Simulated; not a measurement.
# Lattice dynamics of TlCl (model cell, started as zinc blende), part 2 of 3

Task: relax TlCl (model cell, started as zinc blende), then find its harmonic phonons.

DFT PBEsol, scalar-relativistic, plane waves, PAW.

So far. Step 3 (Tight relaxation): The forces vanish by symmetry and the pressure is 0.002 GPa, within the tolerances set. The cell now holds 43.40 Å³/atom. The relaxed cell has a = 7.029 Å (conventional setting).

The structure was built from a prototype and need not be the compound's stable phase.

### Step 4. Zone-centre response

The zone centre comes first: it holds the modes that light can see, as far as symmetry allows. The response to a homogeneous field gives the Born charges and the dielectric tensor, and its change with displacement the Raman tensors.

input.yaml reads:

```yaml
crystal:
  lattice:
    - [0.0, 3.5143545405, 3.5143545405]
    - [3.5143545405, 0.0, 3.5143545405]
    - [3.5143545405, 3.5143545405, 0.0]
  atoms:
    - { symbol: Tl, position: [0.0, 0.0, 0.0] }
    - { symbol: Cl, position: [0.25, 0.25, 0.25] }
kpoints:
  mp_grid: { grid: [8, 8, 8] }
hamiltonian:
  xc: pbesol
scf:
  occupations: { method: fixed }
output:
  eigenvalues: true
phonons:
  method: dfpt
  dielectric: true
  rigid_motions: translations
  raman: true
```

Started as:

```sh
dft run input.yaml --threads 4 --pin off --max-ram 7168MiB --backend cpu --events-out ev --progress --plain --runs-dir out
```

Numbers of over 12 decimals in the logs are rounded to 6 here.

What it wrote:

```text
[...]
Crystal: 2 atoms, lattice volume = 86.809 Å³
Basis set: ecut = 420 eV, 1687 PW (Γ), exchange–correlation on 72×72×72 points (8 copies of the dense FFT grid, shifted against one another)
Bands: 14, of which v1, the nominal top of the filled ones, is band 10 counted from 1 (9 counted from 0)
Symmetry: 24 space group operations
k-points: 95 of 512 (irreducible under 4 space group operations, time reversal used)
[...]
SCF iter   1: F=—  HF=-12358.124811 eV  |F-HF|=—  |Δ(HF+E_count)|=         —  Δρ=2.41e-3  dr2=7.55e-3  ethr=1.77e-3  ⟨swp⟩=4.0  Hψ=6097  notcnv=0  defer=102
[...]
SCF iter   8: F=-12358.122028 eV  HF=-12358.122028 eV  |F-HF|=3.64e-12  |Δ(HF+E_count)|=  2.89e-10  Δρ=3.83e-8  dr2=1.71e-12  ethr=1.00e-12  ⟨swp⟩=8.7  Hψ=7998  notcnv=0
SCF 1 converged in 8 iterations: F = -12358.122028 eV  dr2 = 1.71e-12
[...]
DFPT response loops at Γ: preconditioner auto → none (the input reference at scf.mixing.eps_inf says where Resta's filter doesn't serve); β = 0.50; Broyden in place of MSR1
── the response to a field inside a basis, on 8×8×8 k-points: an SCF that follows is theirs, and a resumed run solves both again ──
Bands: 11, of which v1, the nominal top of the filled ones, is band 10 counted from 1 (9 counted from 0)
k-points: 60 of 512 (irreducible under 6 space group operations, time reversal used)
[...]
Eigensolver: Dense (60 Hₖ)
SCF iter   1: F=—  HF=-12358.120667 eV  |F-HF|=—  |Δ(HF+E_count)|=         —  Δρ=5.42e-5  dr2=4.33e-7  ethr=1.00e-1
[...]
SCF iter   5: F=-12358.120668 eV  HF=-12358.120668 eV  |F-HF|=3.09e-11  |Δ(HF+E_count)|=  1.00e-10  Δρ=2.76e-7  dr2=2.94e-11  ethr=4.21e-12
SCF 1 converged in 5 iterations: F = -12358.120668 eV  dr2 = 2.94e-11
[...]
SCF converged after 8 iterations
Free energy (F): -12358.122028 eV
[...]
Internal energy: -12358.122028 eV  (E = F + TS)
E sigma→0 (E₀):  -12358.122028 eV
Fermi energy:    1.297946 eV
[...]
--- Band table (eV; the first three rows and the last of 95) ---
  k-point 0: bands = [... 6 lower, -2.1810, -0.2151, -0.2151, -0.2151, 6.3114, 6.3114, 6.3114, 8.3292]
  k-point 1: bands = [... 6 lower, -2.3507, -0.2444, -0.2444, -0.0538, 5.8809, 6.3755, 6.3755, 9.0457]
  k-point 2: bands = [... 6 lower, -2.6907, -0.3134, -0.3134, 0.2383, 5.4288, 6.5071, 6.5071, 9.8764]
  k-point 94: bands = [... 6 lower, -3.1812, -0.8035, -0.7505, 1.2979, 5.4590, 5.7189, 7.2506, 8.8567]
--- Phonons (Γ-DFPT): 2 representative perturbations + reference, on 95 of 512 k-points (Σ response iterations 6) ---
  k mesh reduced under 4 symmetry operations, with k and −k counted as one. Each operation leaves every solved perturbation unchanged. A smaller set is not considered because the run solves the response to a homogeneous field
  ASR residual: 2.142e-5 → 0.000e0 eV/Å²; symmetrization residual: 1.548e-5 eV/Å²
  ASR residual per site (eV/Å²): 2.14e-5 7.40e-6
  Γ frequencies (cm⁻¹): 0.00 0.00 0.00 107.01 107.01 107.01
  ε∞ (high-frequency dielectric tensor):
        3.079855     0.000000     0.000000
       -0.000000     3.079855     0.000000
        0.000000     0.000000     3.079855
  ε⁰ (static dielectric tensor: ions relaxed, cell fixed):
        6.679746     0.000000     0.000000
        0.000000     6.679746    -0.000000
        0.000000    -0.000000     6.679746
  ε⁰ − ε∞ (ionic part):
        3.599891     0.000000    -0.000000
        0.000000     3.599891    -0.000000
       -0.000000    -0.000000     3.599891
  softest optical mode at Γ: 107.01 cm⁻¹; the repairs (sum rule, projections) moved no ω² at Γ by more than (0.88 cm⁻¹)²
  Born effective charges Z* (e; rows j = field, columns β = displacement):
    site 0:
         1.48218    0.00000    0.00000
         0.00000    1.48218   -0.00000
        -0.00000   -0.00000    1.48218
    site 1:
        -1.48218   -0.00000   -0.00000
        -0.00000   -1.48218    0.00000
         0.00000    0.00000   -1.48218
  Z* charge neutrality: 3.051e-6 e pre-enforcement
  k-mesh period / interband length: 39.8 Å / 1.24 Å = 32.11 at k = (0.1250, 0.3750, -0.3750), direct gap 3.938 eV — 14 or more, which is no proof of convergence
  Raman tensors (in the event stream and the table raman_tensors.tsv): an entry may err by 2.1e-3 Å², one of the second-order susceptibility by 6.4e-3 pm/V (basis, points and sum rule); their sum over the sites missed zero by 1.363e-4 Å² ahead of its enforcement
  optical modes at Γ without the LO–TO term, one row a degenerate level:
      ω (cm⁻¹)  modes    IR ((D/Å)²/amu)  static Raman (Å⁴/amu)  depolarisation
        107.01      3             5.0331               114.7004           0.750
  optical modes at Γ + LO–TO along q̂ = [1.0000, 0.0000, 0.0000]:
      ω (cm⁻¹)  modes    IR ((D/Å)²/amu)  static Raman (Å⁴/amu)  depolarisation
        107.01      2             3.3554                76.4670           0.750
        157.59      1             1.6777                13.0434           0.750
  optical modes at Γ + LO–TO along q̂ = [0.0000, 1.0000, 0.0000]:
      ω (cm⁻¹)  modes    IR ((D/Å)²/amu)  static Raman (Å⁴/amu)  depolarisation
        107.01      2             3.3554                76.4670           0.750
        157.59      1             1.6777                13.0434           0.750
  optical modes at Γ + LO–TO along q̂ = [0.0000, 0.0000, 1.0000]:
      ω (cm⁻¹)  modes    IR ((D/Å)²/amu)  static Raman (Å⁴/amu)  depolarisation
        107.01      2             3.3554                76.4670           0.750
        157.59      1             1.6777                13.0434           0.750
```

The job ended after 8.3 min (4 threads of Arm Neoverse N1, shared host; peak memory 0.9 GiB; 9.5 min of CPU time).

Numbers from this step:

| Item | Value |
| --- | --- |
| sum-rule residual before enforcement | 2.14e-5 eV/Å² |
| miss of the charge sum rule | 3.05e-6 e |
| point group | -43m |
| highest optical mode at the zone centre (no LO-TO term) | 107.0 cm⁻¹ |
| lowest optical zone-centre mode | 107.0 cm⁻¹ |
| mean high-frequency dielectric constant | 3.080 |
| largest Born charge (third of the trace) | 1.482 e |
| mean static dielectric constant | 6.680 |
| top of the zone-centre spectrum with the field | 157.6 cm⁻¹ |

Without the LO-TO term. Patterns of degenerate modes are one choice out of their space. Modes at Γ, with each element's share of the kinetic energy:

| mode | frequency (cm⁻¹) | symmetry | Tl % | Cl % |
| --- | --- | --- | --- | --- |
| 1 | 0.0 | acoustic | 85 | 15 |
| 2 | 0.0 | acoustic | 85 | 15 |
| 3 | 0.0 | acoustic | 85 | 15 |
| 4 | 107.0 | T2 | 15 | 85 |
| 5 | 107.0 | T2 | 15 | 85 |
| 6 | 107.0 | T2 | 15 | 85 |

Displacements in mode 4 (107.0 cm⁻¹), the largest set to 1:
```
Tl1  0.00  0.00 -0.17
Cl2  0.00  0.00  1.00
```

Optical modes at the zone centre, without and with the macroscopic field of the longitudinal modes; each column is sorted by frequency, so a row need not hold one and the same mode. Modes with and without the field, by row:

| rank among optical modes | no field (cm⁻¹) | q along (1, 0, 0) (cm⁻¹) |
| --- | --- | --- |
| 1 | 107 | 107 |
| 2 | 107 | 107 |
| 3 | 107 | 157.6 |

Born charge (rows field, columns displacement) (e), principal values of the symmetric part by kind of site:

| atom | atoms with these values | low | middle | high | mean |
| --- | --- | --- | --- | --- | --- |
| Tl1 | 1 | 1.48 | 1.48 | 1.48 | 1.48 |
| Cl2 | 1 | -1.48 | -1.48 | -1.48 | -1.48 |

In full for Tl1:

```
1.48 0.00 0.00
0.00 1.48 0.00
0.00 0.00 1.48
```

High-frequency dielectric tensor:

```
3.08 0.00 0.00
0.00 3.08 0.00
0.00 0.00 3.08
```

Static dielectric tensor (ions relaxed, fixed cell):

```
6.68 0.00 0.00
0.00 6.68 0.00
0.00 0.00 6.68
```

Transverse modes. Infrared lines, with heights relative to the strongest:

| position (cm⁻¹) | label | relative intensity |
| --- | --- | --- |
| 107 | T2 | 100 |

Activity x (w_L - w)^4 (n + 1)/w, 532 nm, 300 K; modes without the macroscopic field alone. Raman lines, with heights relative to the strongest:

| position (cm⁻¹) | label | relative intensity |
| --- | --- | --- |
| 107 | T2 | 100 |

Static second-order susceptibility (pm/V), twice the coefficient d of second-harmonic generation. Second order susceptibility, by row:

| field along | xx | yy | zz | yz | xz | xy |
| --- | --- | --- | --- | --- | --- | --- |
| x | 0 | 0 | 0 | 22.26 | 0 | 0 |
| y | 0 | 0 | 0 | 0 | 22.26 | 0 |
| z | 0 | 0 | 0 | 0 | 0 | 22.26 |

Before it was imposed, the acoustic sum rule was missed by 2.1e-5 eV/Å² and the charge sum rule by 3.1e-6 e. Small misses are needed for a sound result but don't prove that mesh and cutoff are converged. The lowest optical mode is real, 107 cm⁻¹.

### Step 5. Phonons on a q mesh

Stability and thermal properties need the whole zone. Linear response on a 2×2×2 q mesh gives force constants as far as a supercell of that size would, and the tensors from the zone-centre run are typed in so that the long-range dipole term is interpolated apart.

input.yaml, the sections that differ from step 4:

```yaml
phonons:
  method: dfpt
  qmesh: [2, 2, 2]
  temperatures: { t_max: 1000, t_step: 50 }
  qpath:
    path:
      - [[0.0, 0.0, 0.0], [-0.5, -0.5, 0.0], [-0.375, -0.375, 0.25]]
      - [[-0.375, 0.0, 0.375], [0.0, 0.0, 0.0], [0.0, 0.0, 0.5], [-0.5, -0.25, 0.25], [-0.5, -0.5, 0.0]]
    npoints: 10
  non_analytic_term:
    high_frequency_dielectric_tensor: [[3.0799, 0.0, 0.0], [0.0, 3.0799, 0.0], [0.0, 0.0, 3.0799]]
    born_effective_charges:
      - { species: Tl, tensor: [[1.4822, 0.0, 0.0], [0.0, 1.4822, 0.0], [0.0, 0.0, 1.4822]] }
      - { species: Cl, tensor: [[-1.4822, 0.0, 0.0], [0.0, -1.4822, 0.0], [0.0, 0.0, -1.4822]] }
    source: "zone-centre run at this cell"
# crystal, kpoints, hamiltonian, scf, output: as in step 4
```

What it wrote:

```text
Warning: phonons: the dynamical matrix that this run interpolates holds no multipole term above the dipole-dipole one, and a site of this crystal is no centre of inversion, so its interpolated transverse optical and acoustic branches and sound speeds can stay off near Gamma, and the density of states and the thermodynamics with them. What a run solves at a wave vector of phonons.qpoints, Gamma apart, where the deck admits one, is free of this, and under fd what a larger phonons.supercell samples
[...]
Crystal: 2 atoms, lattice volume = 86.809 Å³
Basis set: ecut = 420 eV, 1687 PW (Γ), exchange–correlation on 72×72×72 points (8 copies of the dense FFT grid, shifted against one another)
Bands: 14, of which v1, the nominal top of the filled ones, is band 10 counted from 1 (9 counted from 0)
Symmetry: 24 space group operations
k-points: 29 of 512 (time reversal used)
[...]
SCF iter   1: F=—  HF=-12358.124778 eV  |F-HF|=—  |Δ(HF+E_count)|=         —  Δρ=2.41e-3  dr2=7.63e-3  ethr=1.77e-3  ⟨swp⟩=4.1  Hψ=1853  notcnv=0  defer=33
[...]
SCF iter   8: F=-12358.122028 eV  HF=-12358.122028 eV  |F-HF|=3.64e-12  |Δ(HF+E_count)|=  2.89e-10  Δρ=3.61e-8  dr2=1.49e-12  ethr=1.00e-12  ⟨swp⟩=9.0  Hψ=2463  notcnv=0
SCF 1 converged in 8 iterations: F = -12358.122028 eV  dr2 = 1.49e-12
[...]
NSCF: frozen V_eff on 29 k-points
[...]
DFPT response loops at q = (0, 0, 0) (fractional): preconditioner auto → none (the input reference at scf.mixing.eps_inf says where Resta's filter doesn't serve); β = 0.50; Broyden in place of MSR1
[...]
SCF converged after 8 iterations
Free energy (F): -12358.122028 eV
[...]
Internal energy: -12358.122028 eV  (E = F + TS)
E sigma→0 (E₀):  -12358.122028 eV
Fermi energy:    1.297946 eV
[...]
--- Band table (eV; the first three rows and the last of 29) ---
  k-point 0: bands = [... 6 lower, -2.1810, -0.2151, -0.2151, -0.2151, 6.3114, 6.3114, 6.3114, 8.3292]
  k-point 1: bands = [... 6 lower, -2.3507, -0.2444, -0.2444, -0.0538, 5.8809, 6.3755, 6.3755, 9.0457]
  k-point 2: bands = [... 6 lower, -2.6907, -0.3134, -0.3134, 0.2383, 5.4288, 6.5071, 6.5071, 9.8764]
  k-point 28: bands = [... 6 lower, -3.1812, -0.8035, -0.7505, 1.2979, 5.4590, 5.7189, 7.2506, 8.8567]
--- Phonons (Γ-DFPT): 2 representative perturbations + reference (Σ response iterations 6) ---
  ASR residual: 1.752e-5 → 0.000e0 eV/Å²; symmetrization residual: 1.552e-5 eV/Å²
  ASR residual per site (eV/Å²): 1.75e-5 6.52e-6
  Γ frequencies (cm⁻¹): 0.00 0.00 0.00 107.01 107.01 107.01
--- Phonons (arbitrary-q DFPT): 3 irreducible q on the 2×2×2 mesh ---
  q = [0.0000, 0.0000, 0.0000] (star 1, of the zone-centre solve; hermiticity 2.44e-5, symmetrization 1.88e-11): 0.00 0.00 0.00 107.01 107.01 107.01
  q = [0.0000, 0.0000, -0.5000] (star 4, 2 solved perturbations on 150 of 512 k-point pairs; hermiticity 5.01e-6, symmetrization 1.93e-12): 6.87 6.87 59.98 95.89 95.89 129.60
  q = [0.0000, -0.5000, -0.5000] (star 3, 4 solved perturbations in 308 linear systems a pass and spin channel, the states on 95 of 512 k-point pairs; hermiticity 9.84e-7, symmetrization 1.02e-12): -5.81 -5.81 62.73 76.87 76.87 142.40
  sum rule: each row above includes the acoustic sum rule's correction from the zone centre's row sums; it moved no ω² by more than (0.22 cm⁻¹)²
  mesh force constants: q→R imaginary residual 1.22e-17; ASR residual 1.752e-5 → 0.000e0 eV/Å²; symmetrization residual 6.661e-16 eV/Å²
  interpolated dispersion: 63 rows × 6 modes
  density of states and harmonic sums: on the 16×16×16 q-mesh, interpolated from the force constants of a 2×2×2 supercell (with the dipole–dipole term of supplied tensors)
  largest difference from the sums on the solved wave vectors: F 2.99e-1 eV, S 3.94e-4 and C_V 9.45e-5 eV/K
  zero-point energy: 0.025189 eV/cell   skipped modes (ω ≤ 0): 16, of them read as no rigid motion or as one in doubt: 13 (2.783e-2 modes/cell left out, lowest -5.81 cm⁻¹)   left out of the sums: 4.76e-3 of the cell's modes: C_V's classical limit lies that fraction below 3 k_B per atom; for a crystal, a wire or a layer, F and S can be off by more, and a phonons.interpolated_qmesh denser along its periods is the remedy for the sampling
```

The job ended after 67 s (4 threads; peak memory 0.74 GiB; 2.8 min of CPU time).

Numbers from this step:

* sum-rule residual before enforcement: 1.75e-5 eV/Å²
* lowest frequency on the path: -5.813 cm⁻¹
* highest frequency on the path or at a solved wavevector: 157.6 cm⁻¹
* lowest mode on the q mesh (acoustic modes at Γ apart): -5.81 cm⁻¹

Frequencies (cm⁻¹) solved at each irreducible wavevector; negative means imaginary. Frequencies by wavevector, by row:

| q in reciprocal lattice units | star | mode 1 | mode 2 | mode 3 | mode 4 | mode 5 | mode 6 |
| --- | --- | --- | --- | --- | --- | --- | --- |
| 0 0 0 | 1 | 0 | 0 | 0 | 107 | 107 | 107 |
| 0 0 -0.5 | 4 | 6.9 | 6.9 | 60 | 95.9 | 95.9 | 129.6 |
| 0 -0.5 -0.5 | 3 | -5.8 | -5.8 | 62.7 | 76.9 | 76.9 | 142.4 |

Interpolated from a 2×2×2 q mesh, with the LO-TO term (at Γ the limit along the path; where Γ stands inside the path, tables give the limit on arrival). The phonon branches at the labelled points (cm⁻¹):

| point | branch 1 | branch 2 | branch 3 | branch 4 | branch 5 | branch 6 |
| --- | --- | --- | --- | --- | --- | --- |
| Γ | 0 | 0 | 0 | 107 | 107 | 158 |
| halfway | 2 | 2 | 46 | 93 | 93 | 150 |
| X | -6 | -6 | 63 | 77 | 77 | 142 |
| halfway | -2 | 22 | 60 | 79 | 82 | 138 |
| U | 7 | 38 | 55 | 83 | 93 | 126 |
| jump to K | 7 | 38 | 55 | 83 | 93 | 126 |
| halfway | 9 | 29 | 40 | 99 | 101 | 138 |
| Γ | 0 | 0 | 0 | 107 | 107 | 158 |
| halfway | 6 | 6 | 44 | 102 | 102 | 144 |
| L | 7 | 7 | 60 | 96 | 96 | 130 |
| halfway | 12 | 34 | 55 | 90 | 104 | 119 |
| W | 23 | 34 | 54 | 83 | 109 | 113 |
| halfway | 15 | 25 | 58 | 80 | 86 | 134 |
| X | -6 | -6 | 63 | 77 | 77 | 142 |

The phonon branches as a text plot (rows in cm⁻¹):

```
    154 |******                     *******
    147 |      ***               ***       *
    141 |         ******        *           **                 **
    134 |               *                     **              *
    127 |                **    *                *****       **
    120 |                  * **                      **
    113 |                   *                          *****
    107 |***                ***  ***********          ******
    100 |   ***            *   *****        ****   ***
     93 |      *         ** ***                 *******     **
     86 |       **      * **                           ***    *
     79 |         ********                                *******
     72 |
     66 |            **                                         *
     59 |        ****  ***                     *******      ****
     52 |       *         ***                **       ******
     45 |      *           *****            *
     38 |    **          **  ** **         *           ***
     32 |   *           *      ** **      *          **   ****
     25 |              *         *                  *    ***
     18 |  *                      ***    *         *    *   ***
     11 | *                ******   **  *         * ****      **
      4 |    ****     * ***      *****  ************           **
     -2 |****    *******              **                        *
         Γ           X  U|K            Γ         L        W     X
```

The phonon density of states has structure finer than the step of the table below, so its rows give means over 5 cm⁻¹, whole bins alone (the curve runs from -5 to 157 cm⁻¹). Peaks (cm⁻¹: height): 9.0: 0.128, 37.0: 0.0516, 53.0: 0.120, 99.0: 0.141, 129.0: 0.0374.

Tetrahedra on a 16×16×16 mesh, mean over bins of 2 cm-1. Interpolated from a 2×2×2 q mesh. The phonon density of states by wavenumber; means over each step:

| wavenumber (cm⁻¹) | phonon density of states (1/cm⁻¹/cell) |
| --- | --- |
| 0 | 0.0104 |
| 5 | 0.0684 |
| 10 | 0.105 |
| 15 | 0.0524 |
| 20 | 0.0354 |
| 25 | 0.0328 |
| 30 | 0.0383 |
| 35 | 0.0469 |
| 40 | 0.0323 |
| 45 | 0.0206 |
| 50 | 0.0525 |
| 55 | 0.0833 |
| 60 | 0.0203 |
| 65 | 5.5e-4 |
| 70 | 0 |
| 75 | 0.00163 |
| 80 | 0.0265 |
| 85 | 0.0579 |
| 90 | 0.0673 |
| 95 | 0.0868 |
| 100 | 0.110 |
| 105 | 0.0468 |
| 110 | 0.00370 |
| 115 | 0.0141 |
| 120 | 0.0274 |
| 125 | 0.0337 |
| 130 | 0.0346 |
| 135 | 0.0295 |
| 140 | 0.0268 |
| 145 | 0.0181 |
| 150 | 0.0108 |

(Part 2 of 3 ends here.)

[Logs are printed without paths, hosts, clocks, repeated set-up lines and the standing remarks that a program may print on its own settings, such as how far it seeks lower states.]

[Hosts, paths, dates, database ids (printed as entryN), source tags and the programs' standing remarks are cut or masked in the printed files.]
